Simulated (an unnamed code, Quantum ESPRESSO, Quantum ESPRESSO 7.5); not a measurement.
# The work function of Hf(0001), 4 layers, one monolayer of Mg on hcp sites, level by level

How much energy does it take to lift an electron out of Hf(0001), 4 layers, one monolayer of Mg on hcp sites, and how far do the settings matter?

Method: plane-wave DFT, PBE, GBRV ultrasoft pseudopotentials (geometry and cross-check by the unnamed code with PAW datasets; geometry under PBE), in Quantum ESPRESSO 7.5.

## Step 1: Set-up

The cell holds 5 atoms: 4 Hf and 1 Mg. Its edges and angles: a = 3.200 Å, b = 3.200 Å, c = 26.594 Å, α = 90.0°, β = 90.0°, γ = 60.0°. It derives from Hf. Vacuum lies along c.

## Step 2: Geometry from the unnamed code

A relaxation in the unnamed code fixes the structure of this slab for the runs on it.

The input, input.yaml:

```yaml
crystal:
  lattice:
    - [3.2, 0.0, 0.0]
    - [1.6, 2.7712812921, 0.0]
    - [0.0, 0.0, 26.5936]
  atoms:
    - { symbol: Hf, position: [0.6666666667, 0.6666666667, 0.3121051682] }
    - { symbol: Hf, position: [0.0, 0.0, 0.4072859635] }
    - { symbol: Hf, position: [0.6666666667, 0.6666666667, 0.5024667589] }
    - { symbol: Hf, position: [0.0, 0.0, 0.5976475543] }
    - { symbol: Mg, position: [0.6666666667, 0.6666666667, 0.6940483139] }
kpoints:
  mp_grid: { grid: [12, 12, 1] }
hamiltonian:
  xc: pbe
scf:
  occupations: { method: fermi_dirac, width: 0.1 }
  convergence: { dr2_threshold: 1.0e-08 }
efield:
  axis: 3
  dipole_correction: true
  ramp_position: 0.97
  ramp_width: 0.04
relax:
  f_tol: 0.01
  constraints: [{ sites: [0, 1] }]
output:
  write_potential: true
  write_density: true
  volumetric_format: npy
```

Started as:

```
$ dft run input.yaml --threads 4 --pin off --max-ram 8192MiB --backend cpu --events-out ev --progress --plain --runs-dir out
```

Numbers of over 12 decimals in the logs are rounded to 6 here.

The log of the run:

```text
Engine: dft, aarch64-unknown-linux-gnu
Pseudopotentials: kind: paw
Pseudopotential: Hf, paw, valence charge 26, recommended cutoff 420 eV (normal), Hf.paw
Pseudopotential: Mg, paw, valence charge 10, recommended cutoff 420 eV (normal), Mg.paw
Functional definition: PBE
  parameter kappa = 0.804
  parameter beta = 0.066725
  exchange = pbe_x(kappa = kappa, mu = beta*pi^2/3)
  correlation = pbe_c(beta = beta)
Crystal: 5 atoms, lattice volume = 235.835 Å³
Basis set: ecut = 420 eV, 4685 PW (Γ), exchange–correlation on 48×48×360 points (8 copies of the dense FFT grid, shifted against one another)
Bands: 69, of which v1, the nominal top of the filled ones, is band 57 counted from 1 (56 counted from 0)
Symmetry: 6 space group operations
Space group: P3m1 (ITA 156), of the structure as read, at distance tolerance 6.2e-5 Å
k-points: 19 of 144 (time reversal used)
Non-local potential: Hf, projectors of the file, l = 0: 3, l = 1: 2, l = 2: 2, l = 3: 3
Non-local potential: Mg, projectors of the file, l = 0: 3, l = 1: 2, l = 2: 1
PAW form: soft (Blöchl's): semilocal exchange-correlation on the pseudo side does not see the compensation charge
PAW one-centre angular grid: Hf, 590 points (default); XC on 64 Gauss nodes
PAW one-centre angular grid: Mg, 110 points (default); XC on 64 Gauss nodes
Initial density: superposition of atomic densities (neutral atoms: chi_scale 0, normalization atom), corrected by the library's trained network
Initial wavefunctions: pseudopotential atomic-orbital guess
Functional: x = pbe(κ = 0.804, μ = 0.219515), c = pbe(β = 0.066725)
SCF iter   1: F=—  HF=-64807.987499 eV  |F-HF|=—  |Δ(HF+E_count)|=         —  Δρ=1.03e-2  dr2=1.24e1  ethr=1.77e-3  p=-0.006 e·Å  D=-4.56e-3 V/Å  ΔV_dip=0.12 eV  dr2_dipole=3.63e0  V_vac-E_F(+/−)=4.52/4.40 eV  ⟨swp⟩=6.2  Hψ=5316  notcnv=0  defer=1
efield: sawtooth ramp at fractional position 0.9700 (set: `efield.ramp_position`, or a place that a band, a saddle search or an elastic batch's reference lends), width 0.0400; the density the first Hamiltonian is built on has a dipole p = -0.006 e·Å; the dipole correction subtracts the counter field D = -4.56e-3 V/Å, which shifts the + side's vacuum level by +0.12 eV against the − side's; the planar-averaged density in the ramp window peaks in size at 6.4e-5 e/Å³
preconditioner: auto → LDOS  [metal: Δε(μ)=0.024 eV  Ē_g=16.917 eV  σ=0.100 eV  W_gap=0.06  n_scr=62 (ndim 8)  ℏωp=23.9 eV  f_vac=0.486  D(μ)=6.89/eV (n_scr^D=36)  β→1.0]
SCF iter   2: F=—  HF=-64807.754658 eV  |F-HF|=—  |Δ(HF+E_count)|=   2.33e-1  Δρ=3.48e-3  dr2=4.51e-1  ethr=1.77e-3  p=0.011 e·Å  D=8.65e-3 V/Å  ΔV_dip=-0.23 eV  dr2_dipole=1.62e-1  V_vac-E_F(+/−)=4.14/4.37 eV  ⟨swp⟩=2.6  Hψ=1694  notcnv=0  defer=9
SCF iter   3: F=—  HF=-64807.746163 eV  |F-HF|=—  |Δ(HF+E_count)|=   8.50e-3  Δρ=1.51e-3  dr2=2.72e-2  ethr=3.95e-4  p=0.014 e·Å  D=1.06e-2 V/Å  ΔV_dip=-0.28 eV  dr2_dipole=1.65e-3  V_vac-E_F(+/−)=4.09/4.37 eV  ⟨swp⟩=2.1  Hψ=1510  notcnv=0  defer=9
SCF iter   4: F=—  HF=-64807.745222 eV  |F-HF|=—  |Δ(HF+E_count)|=   9.41e-4  Δρ=4.44e-4  dr2=2.49e-3  ethr=2.38e-5  p=0.015 e·Å  D=1.12e-2 V/Å  ΔV_dip=-0.30 eV  dr2_dipole=4.13e-4  V_vac-E_F(+/−)=4.07/4.36 eV  ⟨swp⟩=2.2  Hψ=1918  notcnv=0  defer=9
SCF iter   5: F=—  HF=-64807.745145 eV  |F-HF|=—  |Δ(HF+E_count)|=   7.75e-5  Δρ=2.03e-4  dr2=5.27e-4  ethr=2.18e-6  p=0.016 e·Å  D=1.21e-2 V/Å  ΔV_dip=-0.32 eV  dr2_dipole=3.18e-6  V_vac-E_F(+/−)=4.05/4.37 eV  ⟨swp⟩=2.1  Hψ=2053  notcnv=0  defer=9
SCF iter   6: F=—  HF=-64807.745100 eV  |F-HF|=—  |Δ(HF+E_count)|=   4.45e-5  Δρ=7.78e-5  dr2=7.12e-5  ethr=4.62e-7  p=0.016 e·Å  D=1.23e-2 V/Å  ΔV_dip=-0.33 eV  dr2_dipole=2.05e-5  V_vac-E_F(+/−)=4.04/4.37 eV  ⟨swp⟩=2.0  Hψ=1907  notcnv=0  defer=9
SCF iter   7: F=—  HF=-64807.745134 eV  |F-HF|=—  |Δ(HF+E_count)|=   3.32e-5  Δρ=2.74e-5  dr2=3.41e-6  ethr=6.24e-8  p=0.016 e·Å  D=1.25e-2 V/Å  ΔV_dip=-0.33 eV  dr2_dipole=5.90e-7  V_vac-E_F(+/−)=4.03/4.37 eV  ⟨swp⟩=2.1  Hψ=1846  notcnv=0  defer=9
SCF iter   8: F=—  HF=-64807.744998 eV  |F-HF|=—  |Δ(HF+E_count)|=   1.35e-4  Δρ=1.17e-5  dr2=1.12e-6  ethr=2.99e-9  p=0.016 e·Å  D=1.26e-2 V/Å  ΔV_dip=-0.34 eV  dr2_dipole=6.92e-7  V_vac-E_F(+/−)=4.03/4.37 eV  ⟨swp⟩=2.1  Hψ=2466  notcnv=0  defer=9
SCF iter   9: F=—  HF=-64807.744998 eV  |F-HF|=—  |Δ(HF+E_count)|=   1.34e-7  Δρ=4.49e-6  dr2=7.02e-8  ethr=9.81e-10  p=0.016 e·Å  D=1.26e-2 V/Å  ΔV_dip=-0.34 eV  dr2_dipole=6.40e-9  V_vac-E_F(+/−)=4.03/4.37 eV  ⟨swp⟩=2.3  Hψ=2390  notcnv=0  defer=9
SCF iter  10: F=—  HF=-64807.744998 eV  |F-HF|=—  |Δ(HF+E_count)|=   1.07e-7  Δρ=1.76e-6  dr2=1.05e-8  ethr=8.77e-12  p=0.016 e·Å  D=1.26e-2 V/Å  ΔV_dip=-0.34 eV  dr2_dipole=4.98e-10  V_vac-E_F(+/−)=4.03/4.37 eV  ⟨swp⟩=10.5  Hψ=10568  notcnv=0
SCF iter  11: F=-64807.744998 eV  HF=-64807.744998 eV  |F-HF|=1.31e-10  |Δ(HF+E_count)|=   3.84e-8  Δρ=7.53e-7  dr2=3.02e-9  ethr=8.77e-12  p=0.016 e·Å  D=1.26e-2 V/Å  ΔV_dip=-0.34 eV  dr2_dipole=2.88e-10  V_vac-E_F(+/−)=4.03/4.37 eV  ⟨swp⟩=8.9  Hψ=9137  notcnv=0
SCF 1 converged in 11 iterations: F = -64807.744998 eV  dr2 = 3.02e-9
  greatest PAW one-centre occupation: 1.000 electrons in one spin orbital (limit 2), on the Mg atom at site 4 (counted from 0), in its partial waves of l = 0
relax step   1: F+E_penalty+E_count = -64807.74499842 eV  Δ(F+E_penalty+E_count) = +0.000e0 eV  max|allowed force component| = 4.420e-1 eV/Å  Δτ_max = 0.0000 Å  (11 SCF iters, accepted)
Initial density: handed on by an earlier stage of this run
Initial wavefunctions: those handed on with the density
iter 1 solved again at ethr=1.15e-3 eV; its pass at ethr=3.10e-3 eV (dr2=1.31e0 eV) is discarded
SCF iter   1: F=—  HF=-64807.827306 eV  |F-HF|=—  |Δ(HF+E_count)|=         —  Δρ=6.30e-3  dr2=1.42e0  ethr=1.15e-3  p=0.016 e·Å  D=1.26e-2 V/Å  ΔV_dip=-0.34 eV  dr2_dipole=3.02e-1  V_vac-E_F(+/−)=4.03/4.36 eV  ⟨swp⟩=1.0  Hψ=4090  notcnv=0  defer=7
efield: sawtooth ramp at fractional position 0.9700 (set: `efield.ramp_position`, or a place that a band, a saddle search or an elastic batch's reference lends), width 0.0400; the density the first Hamiltonian is built on has a dipole p = 0.016 e·Å; the dipole correction subtracts the counter field D = 1.26e-2 V/Å, which shifts the + side's vacuum level by -0.34 eV against the − side's; the planar-averaged density in the ramp window peaks in size at 1.3e-6 e/Å³
preconditioner: auto → LDOS  [metal: Δε(μ)=0.037 eV  Ē_g=16.813 eV  σ=0.100 eV  W_gap=0.09  n_scr=62 (ndim 8)  ℏωp=23.9 eV  f_vac=0.484  D(μ)=6.40/eV (n_scr^D=18)  β→1.0]
[...]
SCF iter   5: F=—  HF=-64807.772863 eV  |F-HF|=—  |Δ(HF+E_count)|=   3.40e-7  Δρ=8.59e-5  dr2=1.14e-4  ethr=5.24e-7  p=0.013 e·Å  D=1.02e-2 V/Å  ΔV_dip=-0.27 eV  dr2_dipole=4.34e-6  V_vac-E_F(+/−)=4.10/4.37 eV  ⟨swp⟩=2.0  Hψ=1558  notcnv=0  defer=7
SCF iter   6: F=—  HF=-64807.772839 eV  |F-HF|=—  |Δ(HF+E_count)|=   2.46e-5  Δρ=3.18e-5  dr2=8.91e-6  ethr=9.98e-8  p=0.013 e·Å  D=1.01e-2 V/Å  ΔV_dip=-0.27 eV  dr2_dipole=4.03e-6  V_vac-E_F(+/−)=4.10/4.37 eV  ⟨swp⟩=2.0  Hψ=2301  notcnv=0  defer=7
SCF iter   7: F=—  HF=-64807.772732 eV  |F-HF|=—  |Δ(HF+E_count)|=   1.06e-4  Δρ=1.19e-5  dr2=9.21e-7  ethr=7.81e-9  p=0.013 e·Å  D=1.02e-2 V/Å  ΔV_dip=-0.27 eV  dr2_dipole=2.09e-7  V_vac-E_F(+/−)=4.10/4.37 eV  ⟨swp⟩=2.0  Hψ=2273  notcnv=0  defer=7
SCF iter   8: F=—  HF=-64807.772732 eV  |F-HF|=—  |Δ(HF+E_count)|=   1.11e-7  Δρ=4.46e-6  dr2=8.07e-8  ethr=8.08e-10  p=0.013 e·Å  D=1.02e-2 V/Å  ΔV_dip=-0.27 eV  dr2_dipole=1.93e-8  V_vac-E_F(+/−)=4.10/4.37 eV  ⟨swp⟩=2.0  Hψ=1750  notcnv=0  defer=7
SCF iter   9: F=—  HF=-64807.772732 eV  |F-HF|=—  |Δ(HF+E_count)|=   7.41e-8  Δρ=1.87e-6  dr2=1.21e-8  ethr=8.77e-12  p=0.013 e·Å  D=1.02e-2 V/Å  ΔV_dip=-0.27 eV  dr2_dipole=1.69e-12  V_vac-E_F(+/−)=4.10/4.37 eV  ⟨swp⟩=11.5  Hψ=10848  notcnv=0
SCF iter  10: F=-64807.772732 eV  HF=-64807.772732 eV  |F-HF|=1.59e-9  |Δ(HF+E_count)|=   2.42e-8  Δρ=7.65e-7  dr2=2.46e-9  ethr=8.77e-12  p=0.013 e·Å  D=1.02e-2 V/Å  ΔV_dip=-0.27 eV  dr2_dipole=1.99e-12  V_vac-E_F(+/−)=4.10/4.37 eV  ⟨swp⟩=9.6  Hψ=9106  notcnv=0
SCF 3 converged in 10 iterations: F = -64807.772732 eV  dr2 = 2.46e-9
relax step   3: F+E_penalty+E_count = -64807.77273234 eV  Δ(F+E_penalty+E_count) = -1.938e-2 eV  max|allowed force component| = 3.702e-2 eV/Å  Δτ_max = 0.0555 Å  (10 SCF iters, accepted)
SCF iter   1: F=—  HF=-64807.773136 eV  |F-HF|=—  |Δ(HF+E_count)|=         —  Δρ=2.61e-4  dr2=4.14e-3  ethr=1.21e-4  p=0.013 e·Å  D=1.02e-2 V/Å  ΔV_dip=-0.27 eV  dr2_dipole=7.93e-4  V_vac-E_F(+/−)=4.10/4.38 eV  ⟨swp⟩=2.5  Hψ=1991  notcnv=0  defer=7
efield: sawtooth ramp at fractional position 0.9700 (set: `efield.ramp_position`, or a place that a band, a saddle search or an elastic batch's reference lends), width 0.0400; the density the first Hamiltonian is built on has a dipole p = 0.013 e·Å; the dipole correction subtracts the counter field D = 1.02e-2 V/Å, which shifts the + side's vacuum level by -0.27 eV against the − side's; the planar-averaged density in the ramp window peaks in size at 1.9e-6 e/Å³
preconditioner: auto → LDOS  [metal: Δε(μ)=0.045 eV  Ē_g=16.815 eV  σ=0.100 eV  W_gap=0.11  n_scr=62 (ndim 8)  ℏωp=23.9 eV  f_vac=0.483  D(μ)=6.59/eV (n_scr^D=18)  β→1.0]
SCF iter   2: F=—  HF=-64807.773062 eV  |F-HF|=—  |Δ(HF+E_count)|=   7.35e-5  Δρ=1.04e-4  dr2=7.30e-5  ethr=3.63e-6  p=0.013 e·Å  D=1.03e-2 V/Å  ΔV_dip=-0.27 eV  dr2_dipole=8.99e-8  V_vac-E_F(+/−)=4.10/4.37 eV  ⟨swp⟩=1.7  Hψ=1541  notcnv=0  defer=7
SCF iter   3: F=—  HF=-64807.773075 eV  |F-HF|=—  |Δ(HF+E_count)|=   1.25e-5  Δρ=8.17e-5  dr2=6.20e-5  ethr=6.40e-8  p=0.013 e·Å  D=1.03e-2 V/Å  ΔV_dip=-0.27 eV  dr2_dipole=2.62e-6  V_vac-E_F(+/−)=4.10/4.37 eV  ⟨swp⟩=2.3  Hψ=2263  notcnv=0  defer=7
SCF iter   4: F=—  HF=-64807.773062 eV  |F-HF|=—  |Δ(HF+E_count)|=   1.31e-5  Δρ=1.85e-5  dr2=3.04e-6  ethr=5.44e-8  p=0.013 e·Å  D=1.03e-2 V/Å  ΔV_dip=-0.27 eV  dr2_dipole=3.02e-7  V_vac-E_F(+/−)=4.10/4.37 eV  ⟨swp⟩=2.0  Hψ=2138  notcnv=0  defer=7
SCF iter   5: F=—  HF=-64807.772925 eV  |F-HF|=—  |Δ(HF+E_count)|=   1.37e-4  Δρ=6.48e-6  dr2=8.37e-7  ethr=2.67e-9  p=0.013 e·Å  D=1.03e-2 V/Å  ΔV_dip=-0.27 eV  dr2_dipole=3.12e-7  V_vac-E_F(+/−)=4.10/4.37 eV  ⟨swp⟩=2.0  Hψ=2050  notcnv=0  defer=7
SCF iter   6: F=—  HF=-64807.772925 eV  |F-HF|=—  |Δ(HF+E_count)|=   8.58e-8  Δρ=2.93e-6  dr2=9.63e-8  ethr=7.35e-10  p=0.013 e·Å  D=1.03e-2 V/Å  ΔV_dip=-0.27 eV  dr2_dipole=2.61e-8  V_vac-E_F(+/−)=4.10/4.37 eV  ⟨swp⟩=2.0  Hψ=1627  notcnv=0  defer=7
SCF iter   7: F=-64807.772925 eV  HF=-64807.772925 eV  |F-HF|=3.35e-9  |Δ(HF+E_count)|=   1.08e-8  Δρ=9.65e-7  dr2=3.46e-9  ethr=8.77e-12  p=0.013 e·Å  D=1.03e-2 V/Å  ΔV_dip=-0.27 eV  dr2_dipole=1.87e-10  V_vac-E_F(+/−)=4.10/4.37 eV  ⟨swp⟩=8.9  Hψ=10791  notcnv=0
SCF 4 converged in 7 iterations: F = -64807.772925 eV  dr2 = 3.46e-9
relax step   4: F+E_penalty+E_count = -64807.77292470 eV  Δ(F+E_penalty+E_count) = -1.924e-4 eV  max|allowed force component| = 4.183e-3 eV/Å  Δτ_max = 0.0129 Å  (7 SCF iters, accepted)
NSCF: frozen V_eff on 19 k-points
the band table was solved once a step of the walk had ended and its energy, with any forces and stress, was formed, with the checks that follow a solve (5404 applications of the Hamiltonian). They found nothing against the state; the energy, forces and stress were not computed again (output.eigenvalues in the input reference)
WARN: The output density's exchange-correlation potential varies sharply where the density is thin. Do not read a vacuum level from v_tot or v_xc, or from such a field of the output density. On a cell that repeats whose density bears no net charge and no dipole along the vacuum's axis use v_es (v_loc + v_h of the components); under efield.dipole_correction with no amplitude use v_es + v_field, which holds any externa [...]
SCF converged after 7 iterations
Free energy (F): -64807.772925 eV
Harris-Foulkes:  -64807.772925 eV  (|F-HF|=3.35e-9)
Internal energy: -64807.560058 eV  (E = F + TS)
E sigma→0 (E₀):  -64807.666491 eV
Entropy (-TS):   -0.212867 eV (-42.573 meV/atom)
Fermi energy:    5.956921 eV
Dipole field:    D = 0.010301 V/Å  (p = 0.013425 e·Å, saw-weighted, corrected)
Work function:   Φ+ = 4.0997 eV   Φ− = 4.3736 eV
Levels:          The Fermi level and band energies are counted from a zero that moves with the ramp; work functions are not
--- Per-component energies (eV) ---
  E_band       = -1660.426789
  E_kinetic    = 1766.852990
  E_local      = -215465.051761  (includes V_loc(G=0)·N_el)
  E_nonlocal   = -4882.067599
  E_hartree    = 106177.953216
  E_xc         = -1226.009044
  E_vxc        = -1097.554029  (∫ρ·V_xc dr)
  E_paw        = -28002.886067  (= ΣΔE_a)
  E_vpaw       = 5661.088534  (= ΣTr[D̂ρ^β])
  E_aug_tail   = -0.000009  (compensation charges beyond the density's cutoff)
  E_efield     = 0.000069  (sawtooth field / dipole correction)
  E_vefield    = 0.406714  (∫n·V_field dr)
  E_ewald      = 76823.648147
  E_smearing   = -0.212867  (= −TS)
  E_closure    = 0.000000  (closes the sum)
  Σ components = -64807.772925   (vs F -64807.772925, Δ=0.00e0)
--- Forces (eV/Å), atoms counted from 1 ---
  atom   1  Hf     0.00000000    -0.00000000     0.63562734
  atom   2  Hf    -0.00000000     0.00000000    -0.63526501
  atom   3  Hf     0.00000000    -0.00000000     0.00276021
  atom   4  Hf    -0.00000000     0.00000000    -0.00418273
  atom   5  Mg    -0.00000000    -0.00000000     0.00105356
  max |Σ_I F_I| component: 6.64e-6 eV/Å
--- Band table (eV; the first three rows and the last of 19) ---
  k-point 0: bands = [... 53 lower, 5.5289, 5.8672, 6.2884, 6.6119, 7.1142, 7.1142, 7.1343, 7.1343, ... 8 higher]
  k-point 1: bands = [... 53 lower, 5.5559, 5.7974, 6.1174, 6.5263, 6.7964, 6.9073, 7.2065, 7.2666, ... 8 higher]
  k-point 2: bands = [... 53 lower, 5.3983, 5.5689, 5.7945, 6.1949, 6.3728, 6.5586, 6.9894, 7.2001, ... 8 higher]
  k-point 18: bands = [... 53 lower, 4.6473, 4.9184, 5.3192, 5.3970, 5.8951, 6.0965, 6.1266, 6.3602, ... 8 higher]
--- Relaxed structure (4 steps of the walk, 4 accepted, 0 SCFs on fresh bases) ---
  F+E_penalty+E_count = -64807.77292470 eV   max|allowed force component| = 4.183e-3 eV/Å
  atoms:
    - { symbol: Hf, position: [0.666667, 0.666667, 0.3121051682] }
    - { symbol: Hf, position: [-2.2204460493795594e-17, -2.22044604937956e-17, 0.4072859635] }
    - { symbol: Hf, position: [0.666667, 0.666667, 0.505723] }
    - { symbol: Hf, position: [-2.2161391104376593e-17, -2.22044604937956e-17, 0.597788] }
    - { symbol: Mg, position: [0.666667, 0.666667, 0.698033] }
```

The job ended after 29 s (4 threads of Arm Neoverse V2, shared host; peak memory 0.74 GiB).

Relaxation path:

```
step  energy less that of the first step (eV)  largest force component (eV/Å)
   1                                   0.0000                          0.4420
   2                                  -0.0084                          0.5161
   3                                  -0.0277                          0.0370
   4                                  -0.0279                          0.0042
```

The atoms that moved most (Å):

```
atom     dx     dy     dz  length
 Mg5  0.000  0.000  0.106   0.106
 Hf3  0.000  0.000  0.087   0.087
```

The relaxation lowers the energy by 6 meV an atom. Held were the atoms numbered 1 and 2; the forces quoted are those on the free ones.

Numbers from this step:

| Item | Value |
| --- | --- |
| free energy | -64807.7729 eV |
| energy at zero smearing | -64807.6665 eV |
| smearing term TS | 0.2129 eV |
| Fermi energy | 5.957 eV |
| symmetry operations | 6 |
| work function of the upper face | 4.100 eV |
| work function of the lower face | 4.374 eV |
| dipole along the normal | 0.01342 e·Å |

(Part 1 of 5 ends here.)

[Logs are printed without paths, hosts, clocks, repeated set-up lines and the standing remarks that a program may print on its own settings, such as how far it seeks lower states.]

[Hosts, paths, dates, database ids (printed as entryN), source tags and the programs' standing remarks are cut or masked in the printed files.]

[Maps of the electrostatic potential energy from the unnamed code leave out the sawtooth potential of an applied field or a dipole correction, so their vacuum need not be flat; planar profiles and work functions include it.]
